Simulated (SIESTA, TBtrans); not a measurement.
# 2 layers of Ni in Cu(100), on the host's in-plane sites (relaxed at zero bias, lead layers held): electron transport, part 2 of 3

A study of how the conductance of 2 layers of Ni in Cu(100), on the host's in-plane sites (relaxed at zero bias, lead layers held) changes with the level of theory. The current runs along the third cell vector; the first and last atoms are layers of the leads.

SIESTA 5.4.2 and TBtrans 5.4.2; PBE, numerical atomic orbitals (DZP), PseudoDojo norm-conserving files converted to PSML; other levels are named step by step (the session's first sound run).

So far. Step 2 (Relaxation with the leads held): The path lists 3 of the run's 4 geometries; the energy of the last one is missing from the table. From the first geometry to the last the energy changes by -0.00865 eV. Step 3 (The electrode): SIESTA lists orbital radii in bohr. The longest on the lead's atoms, 6.29 bohr, is 3.33 Å, so two such orbitals overlap up to 6.66 Å; the nearest atoms of layers two apart are 9.28 Å apart.

In doubt: a PseudoDojo file used here is known to give poor structures and forces, which bears on pressures, cells, forces and phonons.

**4. The junction at zero bias, case PBE, DZP, periodic**

This step: PBE, numerical atomic orbitals (DZP), PseudoDojo norm-conserving files converted to PSML; periodic run of the junction (SIESTA 5.4.2).

System of this step: 2 layers of Ni in Cu(100), on the host's in-plane sites as built, then relaxed. The cell holds 14 atoms: 12 Cu and 2 Ni. Cell: a = 2.574 Å, b = 2.574 Å, c = 25.132 Å, α = 90.0°, β = 90.0°, γ = 90.0°. Regions: left electrode layer, 4 atoms (4 Cu); scattering region, 6 atoms (4 Cu and 2 Ni); right electrode layer, 4 atoms (4 Cu). The structure's axis is c.

The junction runs as a periodic cell, and its Hamiltonian is saved for the transmission.

DEV.fdf reads:

```
SystemLabel DEV
NumberOfAtoms 14
NumberOfSpecies 2
%block ChemicalSpeciesLabel
  1 29 Cu
  2 28 Ni
%endblock ChemicalSpeciesLabel
LatticeConstant 1.0 Ang
%block LatticeVectors
  2.573869 0.000000 0.000000
  0.000000 2.573869 0.000000
  0.000000 0.000000 25.131738
%endblock LatticeVectors
AtomicCoordinatesFormat Ang
%block AtomicCoordinatesAndAtomicSpecies
  0.000000 0.000000 0.910000 1
  1.286934 1.286934 2.730000 1
  0.000000 0.000000 4.550000 1
  1.286934 1.286934 6.370000 1
  -0.000000 -0.000000 8.198563 1
  1.286940 1.286940 9.982666 1
  -0.000000 -0.000000 11.741929 2
  1.286934 1.286934 13.390036 2
  0.000000 0.000000 15.149052 1
  1.286934 1.286934 16.933111 1
  0.000000 0.000000 18.761738 1
  1.286934 1.286934 20.581738 1
  0.000000 0.000000 22.401738 1
  1.286934 1.286934 24.221738 1
%endblock AtomicCoordinatesAndAtomicSpecies
%block DM.InitSpin
  7 0.70
  8 0.70
%endblock DM.InitSpin
XC.Functional GGA
XC.Authors PBE
PAO.BasisSize DZP
PAO.EnergyShift 0.01 Ry
PAO.SplitNorm 0.15
Mesh.Cutoff 300 Ry
ElectronicTemperature 300 K
Spin polarized
MaxSCFIterations 200
SCF.MustConverge true
SCF.DM.Tolerance 0.0001
SCF.H.Tolerance 0.001 eV
SCF.Mixer.Method Pulay
SCF.Mixer.Weight 0.05
SCF.Mixer.History 10
WriteMullikenPop 1
%block kgrid.MonkhorstPack
  10 0 0 0.0
  0 10 0 0.0
  0 0 2 0.0
%endblock kgrid.MonkhorstPack
%block TS.Elecs
  Left
  Right
%endblock TS.Elecs
%block TS.Elec.Left
  HS ELEC.TSHS
  DM-init bulk
  chemical-potential Left
  semi-inf-direction -A3
  electrode-position 1
  bulk true
  Eta 0.0001 eV
  Out-of-core true
  tbt.Out-of-core false
%endblock TS.Elec.Left
%block TS.Elec.Right
  HS ELEC.TSHS
  DM-init bulk
  chemical-potential Right
  semi-inf-direction +A3
  electrode-position end -1
  bulk true
  Eta 0.0001 eV
  Out-of-core true
  tbt.Out-of-core false
%endblock TS.Elec.Right
%block TS.ChemPots
  Left
  Right
%endblock TS.ChemPots
%block TS.ChemPot.Left
  mu V/2
  contour.eq
    begin
      C-Left
      T-Left
    end
%endblock TS.ChemPot.Left
%block TS.Contour.C-Left
  part circle
  from -130.0 eV + V/2 to -10 kT + V/2
  points 40
  method g-legendre
%endblock TS.Contour.C-Left
%block TS.Contour.T-Left
  part tail
  from prev to inf
  points 10
  method g-fermi
%endblock TS.Contour.T-Left
%block TS.ChemPot.Right
  mu -V/2
  contour.eq
    begin
      C-Right
      T-Right
    end
%endblock TS.ChemPot.Right
%block TS.Contour.C-Right
  part circle
  from -130.0 eV - V/2 to -10 kT - V/2
  points 40
  method g-legendre
%endblock TS.Contour.C-Right
%block TS.Contour.T-Right
  part tail
  from prev to inf
  points 10
  method g-fermi
%endblock TS.Contour.T-Right
TS.Elecs.Neglect.Principal true
TS.Contours.Eq.Pole 2.5 eV
%block TS.Contours.nEq
  neq
%endblock TS.Contours.nEq
%block TS.Contour.nEq.neq
  part line
  from -|V|/2 - 5 kT to |V|/2 + 5 kT
  delta 0.02 eV
  method mid-rule
%endblock TS.Contour.nEq.neq
Diag.ParallelOverK true
SaveElectrostaticPotential true
DM.UseSaveDM true
SolutionMethod diagon
TS.HS.Save true
```

On the command line:

```sh
$ OMP_NUM_THREADS=1 mpirun -n 4 siesta DEV.fdf > periodic.scf0.out
```

What it wrote:

```text
[set-up: chosen lines alone; mixer, timer, moment and ruler lines and repeats of a warning are left out throughout]
                           *  WELCOME TO SIESTA  *
reinit: Reading from file DEV.fdf
reinit: System Label: DEV
Semicore shell(s) with  8 electrons included in the valence for Cu
Semicore shell(s) with  8 electrons included in the valence for Ni
# WARNING: This information might be incomplete!
siesta: System type = bulk
initatomlists: Number of atoms, orbitals, and projectors:     14   266   252
redata: Spin configuration                          = collinear
redata: Mesh Cutoff                                 =   300.0000 Ry
redata: Max. number of SCF Iter                     =      200
Total number of electrons:   264.000000
siesta: k-grid: Number of k-points = 116
Attempting to read DM from file... Failed...
InitMesh: MESH = 30 x 30 x 270 = 243000
InitMesh: Mesh cutoff (required, used) =   300.000   318.995 Ry
[...]
iscf     Eharris(eV)        E_KS(eV)     FreeEng(eV)     dDmax    Ef(eV) dHmax(eV)
   scf:    1   -68868.352371   -70320.254743   -70320.296558  1.045078  3.374573211.556224
   scf:    2   -16469.645650   -54450.032706   -54450.067477  2.428262  6.694746**********
   scf:    3   -68369.565413   -70800.364896   -70800.386961  2.635330  2.124481105.670260
   scf:    4   -70795.232170   -70918.932469   -70918.954877  0.228056  1.674169 51.643920
   scf:    5   -70877.393470   -70915.996640   -70916.019295  0.193000  1.018704 92.539284
   scf:    6   -69450.337754   -70586.211737   -70586.227816  0.254455  0.182712198.742958
   scf:    7   -71171.377239   -70966.111324   -70966.126471  0.217610 -1.311759 80.748074
   scf:    8   -71013.716184   -70991.862342   -70991.878910  0.020231 -1.330461 61.383404
   scf:    9   -71011.148477   -71027.513340   -71027.527468  0.121943 -1.194274 12.087250
   scf:   10   -71029.163232   -71028.748942   -71028.767208  0.015019 -1.332143  2.997017
   scf:   11   -70986.639646   -71015.458139   -71015.477306  0.078218 -1.445836 37.247090
   scf:   12   -71026.313804   -71028.807881   -71028.825372  0.078001 -1.309914  3.515516
   scf:   13   -71023.856320   -71026.928002   -71026.940815  0.024197 -1.248949 14.607798
   scf:   14   -71018.089947   -71023.038110   -71023.050662  0.022003 -1.200361 24.945888
   scf:   15   -71030.900782   -71028.213442   -71028.228434  0.030958 -1.310210  8.714064
   scf:   16   -71027.779007   -71028.004130   -71028.018435  0.012135 -1.327693  9.909616
   scf:   17   -71028.926638   -71028.518772   -71028.534452  0.005886 -1.366034  6.581558
   scf:   18   -71027.075945   -71028.562955   -71028.584183  0.025393 -1.435380  6.086102
   scf:   19   -71028.663943   -71028.614758   -71028.635751  0.001211 -1.434706  5.658063
   scf:   20   -71029.016108   -71028.860137   -71028.879941  0.006911 -1.427099  2.621430
   scf:   21   -71028.882544   -71028.871604   -71028.891292  0.000534 -1.425586  2.389923
   scf:   22   -71028.838115   -71028.855404   -71028.875274  0.001892 -1.420397  2.694114
   scf:   23   -71028.849391   -71028.852748   -71028.872521  0.000666 -1.419487  2.742208
   scf:   24   -71028.944871   -71028.926960   -71028.945597  0.005922 -1.419776  0.356718
   scf:   25   -71028.928786   -71028.928279   -71028.946753  0.000724 -1.418924  0.068629
   scf:   26   -71028.928380   -71028.928341   -71028.946790  0.000099 -1.418741  0.019946
   scf:   27   -71028.928434   -71028.928393   -71028.946798  0.000292 -1.418833  0.024767
   scf:   28   -71028.928430   -71028.928413   -71028.946809  0.000272 -1.419104  0.005078
   scf:   29   -71028.928452   -71028.928433   -71028.946813  0.000227 -1.419330  0.007330
   scf:   30   -71028.928479   -71028.928456   -71028.946817  0.000328 -1.419396  0.011836
   scf:   31   -71028.928500   -71028.928479   -71028.946820  0.000197 -1.419103  0.005476
   scf:   32   -71028.928527   -71028.928503   -71028.946823  0.000373 -1.418840  0.002808
   scf:   33   -71028.928525   -71028.928514   -71028.946823  0.000110 -1.418703  0.008116
   scf:   34   -71028.928533   -71028.928524   -71028.946825  0.000177 -1.418653  0.002424
   scf:   35   -71028.928531   -71028.928528   -71028.946825  0.000052 -1.418679  0.002067
   scf:   36   -71028.928530   -71028.928529   -71028.946825  0.000020 -1.418686  0.001794
   scf:   37   -71028.928538   -71028.928533   -71028.946825  0.000061 -1.418708  0.001616
   scf:   38   -71028.928546   -71028.928540   -71028.946825  0.000088 -1.418690  0.001239
   scf:   39   -71028.928545   -71028.928542   -71028.946825  0.000035 -1.418672  0.001148
   scf:   40   -71028.928548   -71028.928545   -71028.946825  0.000039 -1.418663  0.000876
SCF Convergence by DM+H criterion
max |DM_out - DM_in|         :     0.0000389252
max |H_out - H_in|      (eV) :     0.0008763103
SCF cycle converged after 40 iterations
[...]
siesta: E_KS(eV) =           -71028.9285
[...]
Max    0.180922    constrained
[...]
siesta: Final energy (eV):
siesta:  Band Struct. =   -9724.664277
siesta:       Kinetic =   32694.963748
siesta:       Hartree =   21194.495406
siesta:         Edftu =       0.000000
siesta:       Eso     =       0.000000
siesta:    Ext. field =       0.000000
siesta:         Exch. =   -8334.241632
siesta:         Corr. =    -443.427064
siesta:     Bulk bias =       0.000000
siesta:   Exch.-corr. =   -8777.668695
siesta:  Ion-electron =  -75729.570959
siesta:       Ion-ion =  -40411.148045
siesta:       Ekinion =       0.000000
siesta: D3 dispersion =       0.000000
siesta:         Total =  -71028.928545
siesta:         Fermi =      -1.418663
siesta: Atomic forces (eV/Ang):
siesta:      1   -0.000001   -0.000001   -0.003691
siesta:      2    0.000002    0.000002   -0.005388
siesta:      3   -0.000001   -0.000001   -0.000722
siesta:      4    0.000002    0.000002    0.036203
siesta:      5    0.000007    0.000007   -0.083707
siesta:      6   -0.000023   -0.000023   -0.052348
siesta:      7    0.000010    0.000010    0.179460
siesta:      8    0.000002    0.000002   -0.180922
siesta:      9   -0.000001   -0.000001    0.053117
siesta:     10    0.000002    0.000002    0.083907
siesta:     11   -0.000001   -0.000001   -0.036327
siesta:     12    0.000001    0.000001    0.000733
siesta:     13   -0.000001   -0.000001    0.005387
siesta:     14    0.000001    0.000001    0.003687
siesta: ----------------------------------------
siesta:    Tot   -0.000001   -0.000001   -0.000610
[...]
WARNING: BASIS_ENTHALPY and BASIS_HARRIS_ENTHALPY files are deprecated. They will be removed in future releases.
[...]
Mulliken Atomic Populations:
Atom #   charge [q] valence [e]      Sz [e]  Species
     1     0.000143   18.999857    0.005951  Cu
     2    -0.000334   19.000334    0.005181  Cu
     3    -0.000007   19.000007    0.005327  Cu
     4     0.001884   18.998116    0.003051  Cu
     5     0.010187   18.989813    0.001114  Cu
     6    -0.152418   19.152418   -0.020521  Cu
     7     0.140566   17.859434    0.548158  Ni
     8     0.140536   17.859464    0.548092  Ni
     9    -0.152456   19.152456   -0.020513  Cu
    10     0.010207   18.989793    0.001112  Cu
    11     0.001897   18.998103    0.003050  Cu
    12    -0.000015   19.000015    0.005327  Cu
    13    -0.000333   19.000333    0.005182  Cu
    14     0.000143   18.999857    0.005951  Cu
-------------------------------------------
 Total     0.000000                1.096461
[...]
Job completed
Job completed
```

The job ended after 3.8 min (4 MPI ranks of Arm Neoverse V1, shared host; peak memory 0.89 GiB).

Numbers from this step:

```
free energy  : -71028.9468 eV
Fermi energy : -1.419 eV
orbitals     : 266
```

Mulliken moment by atom:

| atom | Mulliken moment (μB) |
| --- | --- |
| Cu1 | 0.006 |
| Cu2 | 0.005 |
| Cu3 | 0.006 |
| Cu4 | 0.003 |
| Cu5 | 0.001 |
| Cu6 | -0.020 |
| Ni7 | 0.548 |
| Ni8 | 0.548 |
| Cu9 | -0.020 |
| Cu10 | 0.001 |
| Cu11 | 0.003 |
| Cu12 | 0.006 |
| Cu13 | 0.005 |
| Cu14 | 0.006 |

This run is periodic; the leads' self-energies come in only at the next step.

**5. Transmission at zero bias, case PBE, DZP, periodic**

This step: PBE, numerical atomic orbitals (DZP), PseudoDojo norm-conserving files converted to PSML; Hamiltonian of the periodic cell between leads' self-energies (TBtrans 5.4.2).

T(E) comes from the Green function of the saved Hamiltonian with both leads attached, energy by energy.

TBT.fdf reads:

```
TS.Voltage 0 eV
TBT.HS DEV.TSHS
%block TBT.k
  20 0 0 0.0
  0 20 0 0.0
  0 0 1 0.0
%endblock TBT.k
%block TBT.Contour.line
  from -1.02 eV to 1.02 eV
  delta 0.04 eV
  method mid-rule
%endblock TBT.Contour.line
TBT.T.Bulk true
TBT.DOS.Gf true
TBT.T.Eig 0
TBT.Elecs.Eta 0.0001 eV
%include DEV.fdf
```

On the command line:

```sh
$ OMP_NUM_THREADS=1 mpirun -n 4 tbtrans TBT.fdf > periodic.tbt0.out
```

What it wrote:

```text
[set-up: chosen lines alone; mixer, timer, moment and ruler lines and repeats of a warning are left out throughout]
                           *  WELCOME TO TBtrans  *
reinit: Reading from file TBT.fdf
reinit: System Label: DEV
tbt: Number of transport k-points = 202
tbt: Electronic temperature (reference)             =  300.0000 K
tbt: No applied bias
tbt:           >> Electrodes <<
tbt: >> Left
tbt:   Chemical shift                               =    0.000000 eV
tbt:   Electronic temperature                       =  300.000000 K
tbt:   Electrode self-energy imaginary Eta          =  0.1000E-03 eV
tbt: >> Right
tbt:   Chemical shift                               =    0.000000 eV
tbt:   Electronic temperature                       =  300.000000 K
tbt:   Electrode self-energy imaginary Eta          =  0.1000E-03 eV
ts:              >> TBtrans contour <<
 Left principal cell is perfect!
 Right principal cell is perfect!
Region (6): [A]-device
  [ 5 -- 10 ]
  [ 1 -- 4 ]
  [ 5 -- 8 ]
  [ 11 -- 14 ]
  [ 7 -- 10 ]
Region (3): [TRI] device region
tbt: [memory] sum of electrode and sparse: 5.064 MB
tbt: Estimated file size of DEV.TBT_UP.nc: 10.582 MB
[...]
Currents (ensure entire Fermi function window):
Left -> Right, V [V] / I [A]:  0.00000     V /  0.00000     A
Left -> Right, V [V] / P [W]:  0.00000     V /  0.00000     W
[...]
tbt: Estimated file size of DEV.TBT_DN.nc: 10.582 MB
[...]
Currents (ensure entire Fermi function window):
Left -> Right, V [V] / I [A]:  0.00000     V /  0.00000     A
Left -> Right, V [V] / P [W]:  0.00000     V /  0.00000     W
```

Run time: 4.4 min. Hardware: 4 MPI ranks; peak memory 0.26 GiB.

This step gave:

```
transmission of spin up   : 0.7723
transmission of spin down : 0.4873
open channels, spin up    : 0.8922
open channels, spin down  : 0.8922
conductance               : 0.6486 G₀
conductance per area      : 7.59e14 S/m²
```

Each spin. Transmission against energy, zero at the Fermi level:

| energy (eV) | up | down |
| --- | --- | --- |
| -1.000 | 0.416 | 0.419 |
| -0.960 | 0.470 | 0.452 |
| -0.880 | 0.535 | 0.476 |
| -0.840 | 0.552 | 0.460 |
| -0.800 | 0.564 | 0.459 |
| -0.720 | 0.553 | 0.479 |
| -0.680 | 0.548 | 0.467 |
| -0.640 | 0.506 | 0.445 |
| -0.560 | 0.631 | 0.432 |
| -0.520 | 0.661 | 0.462 |
| -0.440 | 0.684 | 0.483 |
| -0.400 | 0.695 | 0.513 |
| -0.360 | 0.721 | 0.522 |
| -0.280 | 0.754 | 0.508 |
| -0.240 | 0.758 | 0.497 |
| -0.200 | 0.752 | 0.483 |
| -0.120 | 0.753 | 0.518 |
| -0.080 | 0.763 | 0.553 |
| -0.040 | 0.769 | 0.565 |
| 0.000 | 0.772 | 0.487 |
| 0.040 | 0.779 | 0.501 |
| 0.080 | 0.799 | 0.566 |
| 0.120 | 0.814 | 0.625 |
| 0.200 | 0.832 | 0.657 |
| 0.240 | 0.838 | 0.682 |
| 0.280 | 0.847 | 0.713 |
| 0.360 | 0.866 | 0.736 |
| 0.400 | 0.872 | 0.762 |
| 0.440 | 0.876 | 0.772 |
| 0.520 | 0.882 | 0.783 |
| 0.560 | 0.884 | 0.788 |
| 0.640 | 0.875 | 0.813 |
| 0.680 | 0.868 | 0.815 |
| 0.720 | 0.872 | 0.825 |
| 0.800 | 0.860 | 0.821 |
| 0.840 | 0.868 | 0.832 |
| 0.880 | 0.878 | 0.841 |
| 0.960 | 0.890 | 0.852 |
| 1.000 | 0.895 | 0.856 |

At the mean Fermi level; k in fractions of b1, b2. Transmission by k, spin up, the first 40 of 202 rows:

| k1 | k2 | weight | t |
| --- | --- | --- | --- |
| -0.45 | 0 | 0.005 | 0.9763 |
| -0.4 | 0 | 0.005 | 0.9999 |
| -0.35 | 0 | 0.005 | 0.9999 |
| -0.3 | 0 | 0.005 | 0.9999 |
| -0.25 | 0 | 0.005 | 0.9998 |
| -0.2 | 0 | 0.005 | 0.9945 |
| -0.15 | 0 | 0.005 | 0.9236 |
| -0.1 | 0 | 0.005 | 0.9768 |
| -0.05 | 0 | 0.005 | 0.9915 |
| 0 | 0 | 0.0025 | 0.9964 |
| 0.5 | 0 | 0.0025 | 1.49e-12 |
| -0.45 | 0.05 | 0.005 | 0.9999 |
| -0.4 | 0.05 | 0.005 | 0.9994 |
| -0.35 | 0.05 | 0.005 | 0.9998 |
| -0.3 | 0.05 | 0.005 | 1 |
| -0.25 | 0.05 | 0.005 | 0.9999 |
| -0.2 | 0.05 | 0.005 | 0.9917 |
| -0.15 | 0.05 | 0.005 | 0.9242 |
| -0.1 | 0.05 | 0.005 | 0.9727 |
| -0.05 | 0.05 | 0.005 | 0.9863 |
| 0 | 0.05 | 0.005 | 0.9915 |
| 0.05 | 0.05 | 0.005 | 0.9863 |
| 0.1 | 0.05 | 0.005 | 0.9727 |
| 0.15 | 0.05 | 0.005 | 0.9242 |
| 0.2 | 0.05 | 0.005 | 0.9917 |
| 0.25 | 0.05 | 0.005 | 0.9999 |
| 0.3 | 0.05 | 0.005 | 1 |
| 0.35 | 0.05 | 0.005 | 0.9998 |
| 0.4 | 0.05 | 0.005 | 0.9994 |
| 0.45 | 0.05 | 0.005 | 0.9999 |
| 0.5 | 0.05 | 0.005 | 2.22e-12 |
| -0.45 | 0.1 | 0.005 | 0.1206 |
| -0.4 | 0.1 | 0.005 | 0.9982 |
| -0.35 | 0.1 | 0.005 | 0.9991 |
| -0.3 | 0.1 | 0.005 | 0.9998 |
| -0.25 | 0.1 | 0.005 | 0.9999 |
| -0.2 | 0.1 | 0.005 | 0.9909 |
| -0.15 | 0.1 | 0.005 | 0.9198 |
| -0.1 | 0.1 | 0.005 | 0.9633 |
| -0.05 | 0.1 | 0.005 | 0.9727 |

Mulliken DOS an atom, spin up over height of the atomic layer and energy from the Fermi level.

Ten even steps from '_' (0.10 states/eV) to '@' (6.70 states/eV), each cell a mean:
```
::________..
::________..
--________..
==________..
%%________--
@@________##
::________==
..________::
..________::
..________::
..________::
..________::
..________::
::________::
::________--
--__....__==
++________##
::__::::__--
..__....__..
____....__..
____....____
..__....__..
```
Columns: height of the atomic layer (Å) from 8.20 to 16.9; rows upwards: energy from the Fermi level (eV) from -1 to 1.

At the mean Fermi level; k in fractions of b1, b2. Transmission by k, spin down, the first 40 of 202 rows:

| k1 | k2 | weight | t |
| --- | --- | --- | --- |
| -0.45 | 0 | 0.005 | 0.8355 |
| -0.4 | 0 | 0.005 | 0.0214 |
| -0.35 | 0 | 0.005 | 0.834 |
| -0.3 | 0 | 0.005 | 0.9451 |
| -0.25 | 0 | 0.005 | 0.9649 |
| -0.2 | 0 | 0.005 | 0.9946 |
| -0.15 | 0 | 0.005 | 0.7686 |
| -0.1 | 0 | 0.005 | 0.7568 |
| -0.05 | 0 | 0.005 | 0.6873 |
| 0 | 0 | 0.0025 | 0.9967 |
| 0.5 | 0 | 0.0025 | 1.45e-12 |
| -0.45 | 0.05 | 0.005 | 0.6291 |
| -0.4 | 0.05 | 0.005 | 0.9407 |
| -0.35 | 0.05 | 0.005 | 0.9992 |
| -0.3 | 0.05 | 0.005 | 0.958 |
| -0.25 | 0.05 | 0.005 | 0.9605 |
| -0.2 | 0.05 | 0.005 | 0.9262 |
| -0.15 | 0.05 | 0.005 | 0.9938 |
| -0.1 | 0.05 | 0.005 | 0.9912 |
| -0.05 | 0.05 | 0.005 | 0.9075 |
| 0 | 0.05 | 0.005 | 0.6873 |
| 0.05 | 0.05 | 0.005 | 0.9075 |
| 0.1 | 0.05 | 0.005 | 0.9912 |
| 0.15 | 0.05 | 0.005 | 0.9938 |
| 0.2 | 0.05 | 0.005 | 0.9262 |
| 0.25 | 0.05 | 0.005 | 0.9605 |
| 0.3 | 0.05 | 0.005 | 0.958 |
| 0.35 | 0.05 | 0.005 | 0.9992 |
| 0.4 | 0.05 | 0.005 | 0.9407 |
| 0.45 | 0.05 | 0.005 | 0.6291 |
| 0.5 | 0.05 | 0.005 | 6.32e-12 |
| -0.45 | 0.1 | 0.005 | 0.2438 |
| -0.4 | 0.1 | 0.005 | 0.6496 |
| -0.35 | 0.1 | 0.005 | 0.5883 |
| -0.3 | 0.1 | 0.005 | 0.2277 |
| -0.25 | 0.1 | 0.005 | 0.3285 |
| -0.2 | 0.1 | 0.005 | 0.4688 |
| -0.15 | 0.1 | 0.005 | 0.579 |
| -0.1 | 0.1 | 0.005 | 0.9994 |
| -0.05 | 0.1 | 0.005 | 0.9912 |

Mulliken DOS an atom, spin down over height of the atomic layer and energy from the Fermi level.

Values in states/eV, 22 rows by 6 columns, each cell a mean:
```
 0.9  0.1  0.2  0.2  0.1  0.9
 0.9  0.1  0.2  0.2  0.1  0.9
 1.0  0.1  0.2  0.2  0.1  0.8
 1.0  0.1  0.2  0.2  0.1  0.8
 1.1  0.1  0.3  0.3  0.1  0.8
 1.3  0.1  0.3  0.3  0.1  0.9
 3.0  0.1  0.3  0.3  0.1  1.8
 5.3  0.1  0.4  0.4  0.1  3.8
 2.6  0.1  0.5  0.5  0.1  2.2
 1.8  0.5  9.3  9.3  0.5  1.6
 1.5  1.1 31.2 31.2  1.1  1.3
 1.7  0.2  1.3  1.3  0.2  1.3
 1.6  0.2  0.8  0.8  0.2  1.2
 1.7  0.2  0.7  0.7  0.2  0.9
 3.3  0.2  0.7  0.7  0.2  1.0
 3.8  0.3  1.2  1.2  0.3  2.0
 1.1  0.4  1.5  1.5  0.4  3.5
 1.5  0.3  1.3  1.3  0.3  2.8
 1.7  0.4  1.5  1.6  0.4  2.5
 1.7  0.3  1.1  1.1  0.3  2.3
 1.7  0.3  1.0  1.1  0.3  2.4
 1.7  0.3  1.0  1.0  0.3  2.6
```
Columns: height of the atomic layer (Å) from 8.20 to 16.9; rows upwards: energy from the Fermi level (eV) from -1 to 1.

Each spin. Open channels of the lead, up = down against energy, zero at the Fermi level:

| energy (eV) | open channels of the lead, up = down |
| --- | --- |
| -1.000 | 0.772 |
| -0.920 | 0.782 |
| -0.880 | 0.782 |
| -0.800 | 0.772 |
| -0.720 | 0.792 |
| -0.640 | 0.812 |
| -0.600 | 0.832 |
| -0.520 | 0.852 |
| -0.440 | 0.862 |
| -0.360 | 0.882 |
| -0.320 | 0.882 |
| -0.240 | 0.882 |
| -0.160 | 0.852 |
| -0.120 | 0.892 |
| -0.040 | 0.912 |
| 0.000 | 0.892 |
| 0.040 | 0.892 |
| 0.120 | 0.912 |
| 0.160 | 0.912 |
| 0.240 | 0.912 |
| 0.320 | 0.952 |
| 0.360 | 0.952 |
| 0.440 | 0.952 |
| 0.520 | 0.952 |
| 0.600 | 0.972 |
| 0.640 | 0.942 |
| 0.720 | 0.922 |
| 0.800 | 0.902 |
| 0.880 | 0.932 |
| 0.920 | 0.952 |
| 1.000 | 0.952 |

The conductance is 0.649 G0. The layers next to the electrodes carry up to 12 times the density of states of their neighbours, as a mean over the energy window, which a clean join to the bulk electrodes would not give, so these densities of states aren't the junction's own. In two junctions of this kind that were run again with their own Hamiltonian in the electrode layers, the excess vanished and the conductance moved by 4 and 5 % (one of them with a smaller broadening too); single k-points can move more. By hand: With G0 = 2e²/h = 77.48 µS, G = 0.649 × 77.48 µS = 50.3 µS, a resistance of 19.9 kΩ a cell. Per area that is a resistance of 0.00132 Ω µm².

(Continued in part 3 of 3.)

[Logs are printed without paths, hosts, clocks, repeated set-up lines and the standing remarks that a program may print on its own settings, such as how far it seeks lower states.]

[Hosts, paths, dates, database ids (printed as entryN), source tags and the programs' standing remarks are cut or masked in the printed files.]

[The hand estimate by Mott's formula is printed only where it lies within 25 % of the full integral.]
